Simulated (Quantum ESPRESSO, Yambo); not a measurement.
# Quasiparticle gap of SnSeS (1T monolayer (Janus)) in Yambo, part 2 of 3

Aim: the G0W0 gap of SnSeS (1T monolayer (Janus)) on PBE, step by step.

Quantum ESPRESSO 7.5 and Yambo 5.3.0; PBE and many-body steps on it, plane waves. Known limits of the many-body steps: not at the basis limit; no spin-orbit coupling.

So far. Step 2 (Ground state): The gap is indirect, with the least direct gap 0.38 eV higher. Step 3 (Bands along the symmetry lines): The gap is 0.962 eV, −0.059 eV from the run before at this level.

**4. Empty states on the mesh, 6×6×1 mesh, 113 bands**

Level of this step: DFT, PBE, plane waves, norm-conserving pseudopotentials (Quantum ESPRESSO).

The sums over transitions need many empty states on a uniform mesh; this step solves for them.

pw.in

```
&control
  calculation = 'nscf'
  prefix = 'x'
  outdir = 'o'
  pseudo_dir = 'pseudo'
/
&system
  ibrav = 0
  nat = 3
  ntyp = 3
  ecutwfc = 104.0
  nbnd = 113
  force_symmorphic = .true.
/
&electrons
  conv_thr = 1e-9
  electron_maxstep = 80
  diago_full_acc = .true.
  diago_thr_init = 5e-6
/
ATOMIC_SPECIES
  Sn 118.71 Sn.upf
  S 32.06 S.upf
  Se 78.971 Se.upf
CELL_PARAMETERS angstrom
  3.7894614541 -0.0000000000 0.0000000000
  -1.8947307270 3.2817698859 0.0000000000
  0.0000000000 0.0000000000 15.0000000000
ATOMIC_POSITIONS crystal
  Sn 0.0000000000 0.0000000000 0.5034423707
  S 0.3333333333 0.6666666667 0.6008069445
  Se 0.6666666667 0.3333333333 0.3957506848
K_POINTS automatic
  6 6 1 0 0 0
```

The run is started by

```bash
$ OMP_NUM_THREADS=1 mpirun -n 4 pw.x -nk 4 -in pw.in > pw.out
```

Log:

```text
[banner, memory and clock lines left out]
Program PWSCF v.7.5 starts

     Atomic positions and unit cell read from directory:
     o/x.save/

     Message from routine setup:
     using ibrav=0 with symmetry is DISCOURAGED, use correct ibrav instead

     G-vector sticks info

     bravais-lattice index     =            0
     lattice parameter (alat)  =       7.1610  a.u.
     unit-cell volume          =    1258.8485 (a.u.)^3
     number of atoms/cell      =            3
     number of atomic types    =            3
     number of electrons       =        52.00
     number of Kohn-Sham states=          113
     kinetic-energy cutoff     =     104.0000  Ry
     charge density cutoff     =     416.0000  Ry
     Exchange-correlation= PBE
                           (   1   4   3   4   0   0   0)

     celldm(1)=   7.161044  celldm(2)=   0.000000  celldm(3)=   0.000000
     celldm(4)=   0.000000  celldm(5)=   0.000000  celldm(6)=   0.000000

     crystal axes: (cart. coord. in units of alat)
               a(1) = (   1.000000  -0.000000   0.000000 )
               a(2) = (  -0.500000   0.866025   0.000000 )
               a(3) = (   0.000000   0.000000   3.958346 )

     reciprocal axes: (cart. coord. in units 2 pi/alat)
               b(1) = (  1.000000  0.577350 -0.000000 )
               b(2) = (  0.000000  1.154701 -0.000000 )
               b(3) = ( -0.000000 -0.000000  0.252631 )
     Pseudo is Norm-conserving + core correction, Zval = 22.0
     Generated using ONCVPSP code by D. R. Hamann
     Using radial grid of 1628 points,  6 beta functions with:
     Pseudo is Norm-conserving + core correction, Zval =  6.0
     Generated using ONCVPSP code by D. R. Hamann
     Using radial grid of 1146 points,  6 beta functions with:
     Pseudo is Norm-conserving + core correction, Zval = 24.0
     Generated using ONCVPSP code by D. R. Hamann
     Using radial grid of 1214 points,  6 beta functions with:
     Sn               22.00   118.71000     Sn( 1.00)
     S                 6.00    32.06000     S ( 1.00)
     Se               24.00    78.97100     Se( 1.00)

      6 Sym. Ops. (no inversion) found

   Cartesian axes

     site n.     atom                  positions (alat units)
         1        Sn     tau(   1) = (   0.0000000   0.0000000   1.9927991  )
         2        S      tau(   2) = (  -0.0000000   0.5773503   2.3782018  )
         3        Se     tau(   3) = (   0.5000000   0.2886751   1.5665182  )

     number of k points=     7
                       cart. coord. in units 2pi/alat
        k(    1) = (   0.0000000   0.0000000   0.0000000), wk =   0.0555556
        k(    2) = (   0.0000000   0.1924501   0.0000000), wk =   0.3333333
        k(    3) = (   0.0000000   0.3849002   0.0000000), wk =   0.3333333
        k(    4) = (   0.0000000  -0.5773503   0.0000000), wk =   0.1666667
        k(    5) = (   0.1666667   0.2886751   0.0000000), wk =   0.3333333
        k(    6) = (   0.1666667   0.4811252   0.0000000), wk =   0.6666667
        k(    7) = (   0.3333333   0.5773503   0.0000000), wk =   0.1111111

     Dense  grid:   180431 G-vectors     FFT dimensions: (  48,  48, 192)

     The potential is recalculated from file :
     o/x.save/charge-density

     Starting wfcs are   30 randomized atomic wfcs +   83 random wfcs

     Band Structure Calculation

     End of band structure calculation

          k = 0.0000 0.0000 0.0000 ( 22611 PWs)   bands (ev):

  -207.3500-146.8413-146.8413-146.8098-129.6006 -85.3782 -85.3782 -85.3730
   -47.0240 -47.0240 -46.9949 -46.9949 -46.9845 -21.5831 -21.5831 -21.5534
   -21.5370 -21.5370 -13.8862 -12.4251  -5.8099  -1.5106  -1.3414  -1.3414
    -0.4541  -0.4541   1.1896   2.8234   4.3414   4.3414   4.9583   5.5295
[...]
[... 3 further rows ...]
[...]
34.7693

          k = 0.0000 0.1925 0.0000 ( 22592 PWs)   bands (ev):

  -207.3500-146.8413-146.8413-146.8098-129.6006 -85.3783 -85.3783 -85.3730
[...]
[... 3 further rows ...]
[...]
35.2815

          k = 0.0000 0.3849 0.0000 ( 22564 PWs)   bands (ev):

  -207.3500-146.8413-146.8413-146.8098-129.6006 -85.3785 -85.3783 -85.3730
[...]
23.9340  24.7912  24.8204  24.9983  25.3696  25.3765  25.7798  26.0355
     [... 3 further rows ...]
    32.9300  33.2945  33.4373  33.6645  33.8268  33.8311  34.2729  34.3781
    34.5202

          k = 0.0000-0.5774 0.0000 ( 22552 PWs)   bands (ev):

     [... further k-points ...]

     highest occupied, lowest unoccupied level (ev):    -0.4541    0.5076

     XML data file, pseudopotentials, collected wavefunctions
```

Elapsed: 56 s, on 4 MPI ranks of Arm Neoverse V1, shared host; peak memory 1.3 GiB; 3.7 min of CPU time.

This step gave:

| Property | Result |
| --- | --- |
| gap | 0.9617 eV |
| k of the valence top | 0, 0, 0 |
| k of the conduction bottom | 0, -0.5, 0 |
| least direct gap | 1.359 eV |
| k points computed | 7 |
| lowest point of the top converged band, above the valence top | 34.78 eV |

On this mesh the gap is 0.962 eV.

**5. Conversion and set-up**

This step: Yambo 5.3.0; conversion and set-up on PBE, plane waves, norm-conserving pseudopotentials.

The states are converted to the many-body program's format and the q mesh is built.

The run is started by

```bash
$ (cd o/x.save; p2y > p2y.log; mv SAVE ../..); yambo > setup.log
```

Log:

```text
 Yambo, version 5.3.0

 [02] CORE Variables Setup
 =========================

  [02.01] Unit cells
  ==================

  Cell kind             :  HCP
  Atoms in the cell     :  Sn  S  Se
  number of Sn atoms    :  1
  number of S  atoms    :  1
  number of Se atoms    :  1

  List of atomic masses
  Mass of Sn    :  118.7100
  Mass of S     :  32.06000
  Mass of Se    :  78.97100

  List of atomic coordinates    : [cc]
  Sn1       :   0.00000   0.00000  14.27052  order 1
  S1       : -0.29506E-09   4.1344       17.030      order 2
  Se1       :   3.58052   2.06722  11.21791  order 3

  Alat factors          :   7.16104   6.20165  28.34589 [a.u.]
  Direct lattice volume :   1258.85    [a.u.]
  Direct lattice vectors:  A[ 1 ]  A[ 2 ]  A[ 3 ]
   A[ 1 ]:  1.000000 -0.000000  0.000000  [iru]
   7.161044 -0.000000  0.000000  [cc]
   A[ 2 ]: -0.500000  1.000000  0.000000  [iru]
  -3.580522  6.201646  0.000000  [cc]
   A[ 3 ]:  0.000000  0.000000  1.000000  [iru]
    0.00000   0.00000  28.34589  [cc]

  Recip. lattice volume :  0.197045 [a.u.]
  Recip. lattice vectors:  B[ 1 ]  B[ 2 ]  B[ 3 ]
   B[ 1 ]:  1.000000  0.500000  0.000000  [iku]
   0.877412  0.506574 -0.000000  [cc]
   B[ 2 ]:  0.000000  1.000000  0.000000  [iku]
   0.000000  1.013148 -0.000000  [cc]
   B[ 3 ]:  0.000000  0.000000  1.000000  [iku]
  -0.000000 -0.000000  0.221661  [cc]

  [02.02] Symmetries
  ==================

  Inversion symmetry    : yes
  Spatial inversion     : no
  Inversion index       :   7
  K-space Time-reversal : yes
  Magnetic symmetries   : no
  Time-reversal derived K-space symmetries:   7  12
  Group table correct   : yes
  Symmetries units      :  [cc]

   [S  1]:   1.0000       0.0000       0.0000     -0.11989E-15   1.0000       0.0000       0.0000       0.0000       1.0000
   [S  2]: -0.500000  0.866025  0.000000 -0.866025 -0.500000  0.000000  0.000000  0.000000  1.000000
   [S  3]: -0.500000 -0.866025  0.000000  0.866025 -0.500000  0.000000  0.000000  0.000000  1.000000
   [S  4]:  -1.0000       0.0000       0.0000      0.30471E-10   1.0000       0.0000       0.0000       0.0000       1.0000
   [S  5]:  0.500000  0.866025  0.000000  0.866025 -0.500000  0.000000  0.000000  0.000000  1.000000
   [S  6]:  0.500000 -0.866025  0.000000 -0.866025 -0.500000  0.000000  0.000000  0.000000  1.000000
   [S* 7]:  -1.0000      -0.0000      -0.0000      0.11989E-15  -1.0000      -0.0000      -0.0000      -0.0000      -1.0000
   [S* 8]:  0.500000 -0.866025 -0.000000  0.866025  0.500000 -0.000000 -0.000000 -0.000000 -1.000000
   [S* 9]:  0.500000  0.866025 -0.000000 -0.866025  0.500000 -0.000000 -0.000000 -0.000000 -1.000000
   [S*10]:   1.0000      -0.0000      -0.0000     -0.30471E-10  -1.0000      -0.0000      -0.0000      -0.0000      -1.0000
   [S*11]: -0.500000 -0.866025 -0.000000 -0.866025  0.500000 -0.000000 -0.000000 -0.000000 -1.000000
[...]
K/Q-points units:
  rlu = crystal or reduced units; cc = cartesian coordinates; iku = interal k-units

  K [1]          [rlu]:  0.000000  0.000000  0.000000
         WF components:  22611
  K [2]          [rlu]:  0.000000  0.166667  0.000000
         WF components:  22592
  K [3]          [rlu]:  0.000000  0.333333  0.000000
         WF components:  22564
  K [4]          [rlu]:  0.000000 -0.500000  0.000000
         WF components:  22552
  K [5]          [rlu]:  0.166667  0.166667  0.000000
         WF components:  22559
  K [6]          [rlu]:  0.166667  0.333333  0.000000
         WF components:  22531
  K [7]          [rlu]:  0.333333  0.333333  0.000000
         WF components:  22452

  [02.05] Energies & Occupations
  ==============================

  [X] === General ===
  [X] Electronic Temperature                        :  0.000000  0.000000 [eV K]
  [X] Bosonic    Temperature                        :  0.000000  0.000000 [eV K]
  [X] Finite Temperature mode                       : no
  [X] El. density                                   :  0.27876E+24 [cm-3]
  [X] Fermi Level                                   : -0.454077 [eV]

  [X] === Gaps and Widths ===
  [X] Conduction Band Min                           :  0.961698 [eV]
  [X] Valence Band Max                              :  0.000000 [eV]
  [X] Filled Bands                                  :  26
  [X] Empty Bands                                   :   27  113
  [X] Direct Gap                                    :  1.358854 [eV]
  [X] Direct Gap localized at k                     :   4
  [X] Indirect Gap                                  :  0.961698 [eV]
  [X] Indirect Gap between kpts                     :   1   4
  [X] Last valence band width                       :  0.774653 [eV]
  [X] 1st conduction band width                     :  1.298098 [eV]

  E @ K [1]:  [eV]
  -206.8959 -146.3872 -146.3872 -146.3557 -129.1465  -84.9241  -84.9241  -84.9189
[...]
occ @ K [1]
[...]
E @ K [2]:  [eV]
[...]
occ @ K [2]
[...]
E @ K [3]:  [eV]
[...]
occ @ K [3]
[...]
E @ K [4]:  [eV]
[...]
occ @ K [4]
[...]
E @ K [5]:  [eV]
[...]
occ @ K [5]
[...]
E @ K [6]:  [eV]
[...]
occ @ K [6]
[...]
E @ K [7]:  [eV]
[...]
occ @ K [7]
[...]
0.000000  0.000000  0.000000  0.000000  0.000000  0.000000  0.000000  0.000000
   0.000000  0.000000  0.000000  0.000000  0.000000  0.000000  0.000000  0.000000

 [03] Transferred momenta grid and indexing
 ==========================================

 IBZ Q-points                                      :   7
 BZ  Q-points                                      :   36

 K/Q-points units:
 rlu = crystal or reduced units; cc = cartesian coordinates; iku = interal k-units

 Q [1]          [rlu]:  0.000000  0.000000  0.000000
 Q [2]          [rlu]: -0.23073E-16  0.16667       0.0000
 Q [3]          [rlu]: -0.46145E-16  0.33333       0.0000
 Q [4]          [rlu]:  0.69218E-16 -0.50000       0.0000
 Q [5]          [rlu]:  0.166667  0.166667  0.000000
 Q [6]          [rlu]:  0.166667  0.333333  0.000000
 Q [7]          [rlu]:  0.333333  0.333333  0.000000

  [03.01] X indexes
  =================

   [03.01.01] Sigma indexes
   ========================

 [06] Game Over & Game summary
```

(Continued in part 3 of 3.)

[Paths, hosts, dates, memory and timing lines, banners, echoed tables and standing remarks are left out of the program output.]

[Logs are printed without paths, hosts, clocks, repeated set-up lines and the standing remarks that a program may print on its own settings, such as how far it seeks lower states.]

[Runs of the session that timed out or met a known fault of the program may be left out.]

[Hosts, paths, dates, database ids (printed as entryN), source tags and the programs' standing remarks are cut or masked in the printed files.]
